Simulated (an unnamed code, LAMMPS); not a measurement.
# A ladder of settings on liquid hydrogen fluoride at 273 K (184 atoms), part 4 of 4

One fixed geometry of liquid hydrogen fluoride at 273 K (184 atoms) is solved on a ladder of settings. A setting counts as converged where the r.m.s. difference of forces stays under 1 % of the r.m.s. force.

unnamed code; Kohn-Sham DFT, PBE, PAW (set soft_2), plane waves.

The cell: 92 F and 92 H. The starting topology of bonds comes from the classical model. The Brillouin zone is sampled at Γ only, in a cell whose shortest periodic width is 15 Å.

So far. Step 10 (Functional HSE06): Forces differ from the reference by 361 meV/Å r.m.s., 53 % of their size; the pressure by -1.3 GPa and the gap by +2.2 eV. It took 12 min and 18 cycles; the reference's time can't be set against it, since the two runs asked for unlike analyses. Step 11 (Support functions medium): Forces differ from the reference by 16 meV/Å r.m.s., 2.3 % of their size, over a tolerance of 1 %; the energy by -7.3 meV/atom and the pressure by -0.052 GPa.

## Step 12: Changed: basis.ecutwfc = "44.1 Ry"

Changed here: basis.ecutwfc = "44.1 Ry".

This step: Kohn-Sham DFT, PBE, PAW (set soft_2), plane waves (unnamed code).

Input file input.yaml:

```yaml
crystal:
  lattice:
    - [14.50261, 0.0, 0.0]
    - [0.0, 14.50261, 0.0]
    - [0.0, 0.0, 14.50261]
  atoms:
    [... the 184 atom lines of step 3 ...]
kpoints:
  mp_grid: { grid: [1, 1, 1] }
hamiltonian:
  xc: pbe
scf:
  occupations: { method: gaussian, width: 0.05 }
output:
  forces: true
  stress: true
  populations: true
  dos:
    method: { smearing: { sigma: 0.15 } }
    de: 0.1
    projected: { site_lists: { F: [F], H: [H] } }
  eigenvalues: true
basis:
  ecutwfc: "44.1 Ry"
```

Started as:

```bash
dft run input.yaml --threads 16 --pin off --max-ram 31232MiB --backend cpu --events-out ev --progress --plain --runs-dir out
```

Numbers of over 12 decimals in the logs are rounded to 6 here.

Log:

```text
[...]
Crystal: 184 atoms, lattice volume = 3050.272 Å³
Basis set: ecut = 600.011067 eV, 101673 PW (Γ), exchange–correlation on 240×240×240 points (8 copies of the dense FFT grid, shifted against one another)
Bands: 552, of which v1, the nominal top of the filled ones, is band 368 counted from 1 (367 counted from 0)
Symmetry: 1 space group operations
[...]
k-points: 1
[...]
SCF iter   1: F=—  HF=-75849.022053 eV  |F-HF|=—  |Δ(HF+E_count)|=         —  Δρ=4.13e-3  dr2=4.27e-1  ethr=1.77e-3  ⟨swp⟩=6.0  Hψ=2350  notcnv=0  defer=76
[...]
SCF iter   8: F=—  HF=-75848.887307 eV  |F-HF|=—  |Δ(HF+E_count)|=   7.77e-6  Δρ=5.05e-6  dr2=5.11e-7  ethr=3.83e-10  ⟨swp⟩=3.0  Hψ=769  notcnv=0  defer=177
SCF iter   9: F=-75848.887309 eV  HF=-75848.887309 eV  |F-HF|=3.78e-7  |Δ(HF+E_count)|=   1.46e-6  Δρ=1.51e-6  dr2=5.85e-8  ethr=1.36e-11  ⟨swp⟩=17.0  Hψ=3906  notcnv=0
SCF 1 converged in 9 iterations: F = -75848.887309 eV  dr2 = 5.85e-8
[...]
SCF converged after 9 iterations
Free energy (F): -75848.887309 eV
[...]
Internal energy: -75848.887309 eV  (E = F + TS)
E sigma→0 (E₀):  -75848.887309 eV
Fermi energy:    -2.332321 eV
[...]
Σ components = -75848.887309   (vs F -75848.887309, Δ=0.00e0)
--- Forces (eV/Å), atoms counted from 1 ---
  atom   1  F     -1.36737950     1.10787382    -0.99990485
  atom   2  H      0.63448486    -0.13666594     0.39047326
  atom   3  F      1.37849195    -0.19630529    -0.04880877
  atom   4  H     -1.02734629     0.03374308    -0.20057245
[...]
atom 184  H     -0.59307765    -0.40928400    -0.52549042
  max |Σ_I F_I| component: 3.97e-5 eV/Å
--- Stress (GPa, compression-positive) ---
        3.288288      -0.192793       0.249685
       -0.192793       2.641970      -0.334603
        0.249685      -0.334603       3.503857
  P = ⅓ Tr σ = 3.1447 GPa (31.447 kbar)
--- Band table (eV) ---
[...]
--- Löwdin populations: 184 sites ---
  site symbol       q [e]
     0      F      7.4482
     1      H      0.5112
     2      F      7.4209
[...]
183      H      0.5054
  spilling = 0.006776 (of n_electrons = 736.000000)
```

The job ended after 51 s (16 threads of Arm Neoverse N1, shared host; peak memory 6.9 GiB).

Forces differ from the reference by 10 meV/Å r.m.s., 1.5 % of their size, over a tolerance of 1 %; the energy by -5.1 meV/atom and the pressure by -0.030 GPa. It took 51 s and 9 cycles; the reference's time can't be set against it, since the two runs asked for unlike analyses. This is the tighter run, so the reference isn't converged in this setting (nor is this run shown to be).

## Step 13: Cost against change

Differences are against the plane-wave reference (Kohn-Sham DFT, PBE, PAW (set soft_2), plane waves), whose r.m.s. force component is 0.686 eV/Å. Energies are set beside the reference only for runs with its functional, potentials and electron count. The program adds a Pulay correction for the finite basis to its stress, so pressure follows the cutoff otherwise than in a code without one. Times are for 16 threads of Arm Neoverse N1, shared host. The reference's time includes grids, which some other runs skip.

| run | Δ force, r.m.s. (meV/Å) | share of r.m.s. force (%) | Δ energy (meV/atom) | Δ pressure (GPa) | Δ gap (eV) | cycles | time | host memory (GiB) |
| --- | --- | --- | --- | --- | --- | --- | --- | --- |
| reference | - | - | - | - | - | 9 | 36 s | 4.4 |
| support functions high | 15.9 | 2.31 | -7.34 | -0.0511 | 4.0e-4 | 20 | 14 min | 29 |
| cutoff 300 eV | 72.0 | 10.5 | 341 | -0.0657 | -0.0041 | 8 | 25 s | 2.9 |
| charge +1 (smearing 0.025 eV, spin polarised) | 53.0 | 7.73 | - | - | - | 80 | 4.6 min | 7.8 |
| own harder PAW set (1050 eV) | 30.9 | 4.50 | - | -0.081 | 2.0e-4 | 10 | 2.3 min | 15 |
| spin polarised § | 0.015 | 0.0022 | 0 | 1.0e-4 | 2.0e-4 | 10 | 37 s | 5.1 |
| functional r2SCAN (500 eV) | 271 | 39.5 | - | -1.32 | 1.03 | 10 | 78 s | 8.7 |
| functional HSE06 | 361 | 52.6 | - | -1.34 | 2.20 | 18 | 12 min | 12 |
| support functions medium | 15.8 | 2.30 | -7.26 | -0.0516 | 1.0e-4 | 13 | 2.4 min | 7.1 |
| basis.ecutwfc = "44.1 Ry" | 10.1 | 1.47 | -5.08 | -0.0303 | -2.0e-4 | 9 | 51 s | 6.9 |

§ No starting moments were typed, so this run doesn't test for magnetism.

## Step 14: What the reference run shows

The comparisons rest on this run, so its electronic structure is set out here.

Length of the force by element:

| element | coordination | atoms | mean length of the force (eV/Å) | spread | least | most |
| --- | --- | --- | --- | --- | --- | --- |
| F | all | 92 | 1.28 | 0.587 | 0.362 | 3.04 |
| H | all | 92 | 0.785 | 0.461 | 0.141 | 2.12 |

Löwdin charges by element (they lack the spilled electrons, 0.027 e an atom on average):

| element | coordination | atoms | mean charge (e) | spread | least | most |
| --- | --- | --- | --- | --- | --- | --- |
| F | all | 92 | -0.438 | 0.0199 | -0.491 | -0.394 |
| H | all | 92 | 0.492 | 0.0076 | 0.478 | 0.52 |

Density of states as counts of states in windows of 1 eV (from the Fermi level), total and the larger projections:

| from (eV) | to (eV) | total | F p | H s |
| --- | --- | --- | --- | --- |
| -14 | -13 | 0.0 | 0.0 | 0.0 |
| -13 | -12 | 1.1 | 0.8 | 0.2 |
| -12 | -11 | 34.2 | 25.2 | 7.1 |
| -11 | -10 | 29.0 | 21.8 | 5.2 |
| -10 | -9 | 28.6 | 22.3 | 4.0 |
| -9 | -8 | 20.3 | 16.5 | 2.1 |
| -8 | -7 | 28.0 | 23.9 | 2.0 |
| -7 | -6 | 35.3 | 32.2 | 1.2 |
| -6 | -5 | 124.3 | 123.0 | 0.4 |
| -5 | -4 | 219.2 | 218.2 | 0.2 |
| -4 | -3 | 31.9 | 31.8 | 0.0 |
| -3 | 3 | 0.0 | 0.0 | 0.0 |
| 3 | 4 | 2.0 | 0.0 | 1.2 |
| 4 | 5 | 12.0 | 0.4 | 6.6 |

Between -26 and -14 eV lie 175 more states.

The levels nearest the highest filled one (over half full), pooled over k-points and spins:

| level less the highest filled one (eV) | occupation |
| --- | --- |
| -0.187 | 2 |
| -0.183 | 2 |
| -0.125 | 2 |
| -0.115 | 2 |
| -0.0657 | 2 |
| 0 | 2 |
| 7.15 | 0 |
| 7.92 | 0 |
| 7.99 | 0 |
| 8.04 | 0 |
| 8.07 | 0 |
| 8.12 | 0 |

Electrostatic potential energy in the bc plane at fractional x = 0.200, with atoms of F and H within 0.2 Å of it. With pseudopotentials it is smooth inside the atoms' cores, unlike the true potential.

Values in eV, 13 rows by 16 columns, each cell a mean:
```
  3   3   3   3   3   3   3   3   3   3   1 -15 -25   0   3   3
  3   3   3   3   4   3   3   0  -2 -14 -30  -4   2   3   3   3
  3   3   3   3   2  -9  -8 -27 -23 -11  -3   3   3   4   4   3
  4   3   3   3  -1 -18  -4   0   2   3   3   4   4   4   4   4
  4   2   3   3   3   3   3   3   3   3   4   4   4   3   3   4
  3 -14  -3   3   3   3  -1   1   3   3   3   3   3   1  -5   2
  3   2   3   3   4 -10 -25   0   3   3   3   0  -3   1 -26 -10
 -5   3   3   3   3  -2  -7   2  -2   0   3  -3 -13   2   1 -16
-14   2   2   3   3   3   3   2 -11  -5   3   3   1   3   3  -9
  2   0   1   3   3   1  -9   0   2   3   3   3   3   3   4   4
  3   2   2   2   3   1 -20 -20   0   3   4   4   4   4   4   3
  3   3   3   3   3   3   2  -1  -6   3   4   4   4   4   3   3
  3   3   3   3   3   3   3   3   2   3   3   3  -2   3   3   3
```
Columns run along b (14.5 Å; values clipped at the 3rd and 97th percentile), rows up along c (14.5 Å). Atoms in or near the plane, at fractional coordinates: F at (0.38, 0.47), H at (0.45, 0.18), H at (0.72, 0.93), H at (0.55, 0.36), H at (0.76, 0.44), H at (0.10, 0.57), F at (0.64, 0.87), H at (0.59, 0.84), F at (0.91, 0.50), F at (0.50, 0.81), H at (0.44, 0.78).

Valence density in the bc plane at fractional x = 0.200, with atoms of F and H within 0.2 Å of it. It is the smooth field of the valence electrons, not physical close to the nuclei.

Ten steps, logarithmic in the rise over the least value, from '0' (0 e/Å³) to '9' (10 e/Å³), each cell a mean:
```
00000000000000000000000000001368863000000
00000000000000000000000013433455542000000
00000000000000000001111247985211100000000
00000000000000000135764467985200000000000
00000000000023432358996333331000000000000
00000000000247874345663100000000000000000
00000000001246763111110000000000000000000
00000000000012211000000000000000000000000
00122210000000000110000000000000000000000
00245421000000001221000000000000000011000
00245420000000112221000000000010001245531
00011100000002466420000000001233211479962
00000000000013799620000000001344311368752
32100000000002576410000000001245310112344
76310000000000111100124310000134431000257
86310000000000000000135421000123321000257
43100000000100000000012210000001100000023
00000000001111134421000000000000000000000
00000000000001368853100000000000000000000
00000000000000257654221000000000000000000
00000000000000012223554200000000000000000
00000000100000000013454200000000000000000
00000000000000000001111000000001100000000
00000000000000000000000000000135531000000
```
Columns run along b (14.5 Å), rows up along c (14.5 Å). Atoms in or near the plane, at fractional coordinates: F at (0.38, 0.47), H at (0.45, 0.18), H at (0.72, 0.93), H at (0.55, 0.36), H at (0.76, 0.44), H at (0.10, 0.57), F at (0.64, 0.87), H at (0.59, 0.84), F at (0.91, 0.50), F at (0.50, 0.81), H at (0.44, 0.78).

Mean Löwdin charges: F -0.44, H +0.49 e (they miss 0.67 % of the electrons, so they add up to more than the cell's charge). The largest share in the top eV of filled states is F p (100 % of the projected weight), and in the lowest eV of empty states H s (80 % of the projected weight).

## Step 15: Local order

Bonds and neighbours are counted at the geometry of the runs.

Density 1.00 g/cm³, 16.58 Å³ an atom.

Pair distribution functions g(r), in bins of 0.1 Å:

| r (Å) | total | F-F | F-H | H-H |
| --- | --- | --- | --- | --- |
| 0.85 | 0.00 | 0.00 | 0.00 | 0.00 |
| 0.95 | 13.60 | 0.00 | 27.10 | 0.00 |
| 1.05 | 0.55 | 0.00 | 1.09 | 0.00 |
| 1.15 | 0.10 | 0.00 | 0.21 | 0.00 |
| 1.25 | 1.33 | 0.00 | 2.66 | 0.00 |
| 1.35 | 2.84 | 0.00 | 5.68 | 0.00 |
| 1.45 | 2.20 | 0.00 | 4.40 | 0.00 |
| 1.55 | 0.36 | 0.00 | 0.72 | 0.00 |
| 1.65 | 0.05 | 0.00 | 0.11 | 0.00 |
| 1.75 | 0.00 | 0.00 | 0.00 | 0.00 |
| 1.85 | 0.08 | 0.00 | 0.09 | 0.16 |
| 1.95 | 0.00 | 0.00 | 0.00 | 0.00 |
| 2.05 | 0.20 | 0.00 | 0.00 | 0.81 |
| 2.15 | 0.52 | 0.24 | 0.06 | 1.71 |
| 2.25 | 1.84 | 3.72 | 0.11 | 3.41 |
| 2.35 | 1.85 | 3.95 | 0.11 | 3.24 |
| 2.45 | 0.75 | 1.64 | 0.19 | 0.97 |
| 2.55 | 0.24 | 0.35 | 0.04 | 0.53 |
| 2.65 | 0.35 | 0.41 | 0.29 | 0.41 |
| 2.75 | 0.53 | 0.46 | 0.61 | 0.45 |
| 2.85 | 0.56 | 0.78 | 0.60 | 0.29 |
| 2.95 | 0.84 | 0.72 | 0.85 | 0.92 |
| 3.05 | 1.00 | 1.36 | 0.98 | 0.68 |
| 3.15 | 1.21 | 0.58 | 1.67 | 0.93 |
| 3.25 | 1.47 | 1.14 | 2.06 | 0.60 |
| 3.35 | 1.02 | 0.76 | 1.17 | 0.97 |
| 3.45 | 1.18 | 1.02 | 1.42 | 0.87 |
| 3.55 | 1.22 | 0.63 | 1.50 | 1.23 |
| 3.65 | 1.21 | 0.86 | 1.42 | 1.12 |
| 3.75 | 1.03 | 0.90 | 1.22 | 0.78 |
| 3.85 | 1.06 | 1.16 | 0.97 | 1.16 |
| 3.95 | 0.88 | 0.74 | 1.01 | 0.77 |
| 4.05 | 0.94 | 0.81 | 0.98 | 1.01 |
| 4.15 | 1.16 | 1.17 | 1.18 | 1.10 |
| 4.25 | 1.06 | 1.08 | 0.95 | 1.24 |
| 4.35 | 1.26 | 1.61 | 0.97 | 1.49 |
| 4.45 | 1.12 | 1.53 | 0.74 | 1.48 |
| 4.55 | 1.10 | 1.58 | 0.79 | 1.25 |
| 4.65 | 1.03 | 1.33 | 0.73 | 1.33 |
| 4.75 | 1.11 | 1.20 | 1.10 | 1.02 |
| 4.85 | 0.77 | 0.83 | 0.65 | 0.95 |
| 4.95 | 0.78 | 0.54 | 0.93 | 0.73 |
| 5.05 | 0.99 | 0.92 | 1.06 | 0.92 |
| 5.15 | 1.10 | 0.95 | 1.17 | 1.10 |

Local excerpt of 13 atoms (numbers count through the whole input) about F41, which bears the longest force; x, y, z are measured from there.

| atom | x | y | z | distance (Å) | Löwdin charge (e) | Fx | Fy | Fz (eV/Å) |
| --- | --- | --- | --- | --- | --- | --- | --- | --- |
| F41 | 0.00 | 0.00 | 0.00 | 0.00 | -0.46 | -0.14 | 1.65 | -2.55 |
| H42 | 0.19 | -0.53 | 0.73 | 0.92 | 0.50 | 0.20 | -1.18 | 1.54 |
| H92 | -0.57 | 0.90 | -0.97 | 1.45 | 0.50 | 0.57 | -0.66 | 1.13 |
| F31 | 0.23 | -1.30 | 1.81 | 2.25 | -0.44 | -0.08 | -0.95 | 1.47 |
| F91 | -1.01 | 1.33 | -1.68 | 2.37 | -0.45 | -0.70 | 0.61 | -1.60 |
| F19 | -0.53 | 2.01 | 1.88 | 2.81 | -0.43 | -1.53 | -0.11 | -0.47 |
| H20 | -1.32 | 1.57 | 2.27 | 3.06 | 0.50 | 0.67 | 0.39 | 0.15 |
| H72 | 0.81 | 2.40 | 1.80 | 3.11 | 0.49 | -0.50 | -0.48 | 0.40 |
| H32 | 0.22 | -2.00 | 2.52 | 3.22 | 0.50 | 0.36 | 0.54 | -0.46 |
| F71 | 1.72 | 2.30 | 2.07 | 3.55 | -0.44 | 1.15 | 0.07 | -0.37 |
| H132 | -1.50 | 2.61 | -2.25 | 3.76 | 0.50 | 0.25 | -0.26 | 0.59 |
| F115 | -2.17 | 0.98 | 3.30 | 4.07 | -0.44 | 1.38 | 0.09 | -1.29 |
| F35 | 3.84 | -2.08 | -0.96 | 4.47 | -0.42 | -0.60 | -0.08 | -1.69 |

## Step 16: What came out

- free energy per atom: -412.2171 eV/atom
- pressure: 3.175 GPa
- r.m.s. force component: 0.686 eV/Å
- gap (highest filled to lowest empty level): 7.152 eV
- wall time of the 10 DFT runs: 40 min

In words: Tightening the reference moves its forces by 1.5 % with a cutoff of 600.011 eV, so it isn't converged in the basis. No finished run tests a denser k-mesh on its own, so convergence there is open. Of the other numerical variants, support functions medium (2.3 %), support functions high (2.3 %) and cutoff 300 eV (10 %) lie over 1 %. Among the changes of functional, dispersion, potentials or spin set against this reference that can be judged, functional HSE06 moves the forces most, by 361 meV/Å r.m.s. (53 %). Left aside here: spin polarised (0.015 meV/Å). At 184 atoms the fastest of the runs at a preset level, support functions medium, takes roughly 4.1 times the time of plane waves (whose run also made extra analyses, so the like-for-like ratio is larger), in 13 SCF cycles against 9. In energy the support functions at preset levels lie below plane waves at 420 eV. Their grid holds more waves than that cutoff, so part of the difference is likely the reference's own basis error. The gap changes by +2.20 eV with HSE06.

In the run with charge +1 (smearing 0.025 eV, spin polarised): the moment of 0.58 μB falls short of a whole electron because smearing spreads the odd electron over both spins. In the reference run: the highest filled and lowest empty levels differ by 7.15 eV (at Γ alone); a semilocal functional tends to put such gaps too low. In a disordered cell it changes from sample to sample and from frame to frame.

Caveats: In the spin-polarised runs the search for a state of lower energy was switched off. The force components of 0.69 eV/Å r.m.s. come partly from thermal motion and partly from the difference between the classical potential and DFT. The pressure of 3.2 GPa is that of one thermal frame, in which the classical model's bond lengths enter as well as the volume, without the kinetic term and with the strain of bonds inside molecules. Charged cells carry a uniform neutralising background, with no correction for images.

Against the measurements quoted at the start:

| quantity | measured | this cell | difference | method of the measurement |
| --- | --- | --- | --- | --- |
| nearest F–H distance | 0.958 Å | 0.97 Å | +1.3 % | neutron diffraction |
| nearest F–F distance | 2.56 Å | 2.32 Å | -9.4 % | neutron diffraction |

The cell differs from the measured distances by up to 9.4 %. Distances of this cell are positions of the first main peak of g(r), or bond means where the peak is narrow; means over all bonds within a cutoff lie farther out for broad shells. The network comes from the model that made the cell; DFT did not move the atoms, so distances and counts test that model.

[Logs are printed without paths, hosts, clocks, repeated set-up lines and the standing remarks that a program may print on its own settings, such as how far it seeks lower states.]

[Hosts, paths, dates, database ids (printed as entryN), source tags and the programs' standing remarks are cut or masked in the printed files.]
